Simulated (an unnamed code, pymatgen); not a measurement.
## Powder indexing, worked

The list is the powder pattern of one crystalline phase, taken with Fe Kα (mean) X-rays, λ = 1.93735 Å. It contains Ag and B.

Calculated pattern (pymatgen): kinematic powder X-ray diffraction, neutral independent atoms without anomalous dispersion, Lorentz-polarisation factor of an unpolarised beam without monochromator, isotropic B of 0.65 Å² (Ag) and 1.05 Å² (B). Listed are lines of intensity 0.5 or more between 5° and 75°.

```
2θ (°)   d (Å)      I
25.901  4.3223    2.6
36.276  3.1117   61.9
37.626  3.0038   57.0
41.062  2.7620  100.0
53.260  2.1611   53.2
55.932  2.0656   83.6
70.244  1.6837   21.3
```

**Task.** Index the lines, give the cell and say what the absences tell of the space group.

A cell with orthorhombic axes accounts for every line: 1/d² = h²/a² + k²/b² + l²/c². Least squares over the listed lines gives 1/a² = 0.103377, 1/b² = 0.025820 and 1/c² = 0.027707 Å⁻².

| 2θ (°) | 1/d² obs | hkl | 1/d² calc |
| --- | --- | --- | --- |
| 25.901 | 0.05353 | 011 | 0.05353 |
| 36.276 | 0.10328 | 020 | 0.10328 |
| 37.626 | 0.11083 | 002 | 0.11083 |
| 41.062 | 0.13108 | 101 | 0.13108 |
| 53.260 | 0.21411 | 022 | 0.21411 |
| 55.932 | 0.23436 | 121 | 0.23437 |
| 70.244 | 0.35275 | 103 | 0.35274 |

Cell: a = 3.1102 Å, b = 6.2233 Å, c = 6.0076 Å; volume 116.3 Å³. The axes may be named in another order, which changes the symbols below.

All indices obey h+k+l=2n, so the lattice is body-centred (I). Further conditions: hk0: k=2n (conditions on zones mark glide planes, those on rows screw axes). Absences alone leave I2mb, Im2a, Imma and Immb; intensities must choose among them.

The lines alone don't give the cell's content. In the model, 4 formula units of AgB fill the cell, 14.5 Å³ a site, density 6.78 g/cm³.

The pattern was computed from this structure, AgB, Imma (no. 74):

| site | atom | x | y | z |
| --- | --- | --- | --- | --- |
| 4a | Ag | 1/2 | 1/2 | 1/2 |
| 4e | B | 0 | 3/4 | 0.7163 |

A made-up structure: cell and coordinates come from a PBE relaxation of a made-up starting structure.

Run times and hardware (AgB), all on 4 threads of Intel Xeon Platinum 8375C at 2.90GHz (Ice Lake), shared host:

| program | run | level | atoms | k-mesh | cutoff | wall time |
| --- | --- | --- | --- | --- | --- | --- |
| pymatgen | X-ray powder pattern | – | – | – | – | 1.2 s |
| unnamed code | cell relaxation | PBE | 8 | 4×9×6 | 420 eV | 54 s |

[Logs are printed without paths, hosts, clocks, repeated set-up lines and the standing remarks that a program may print on its own settings, such as how far it seeks lower states.]

[A formula made up here can match a known compound.]
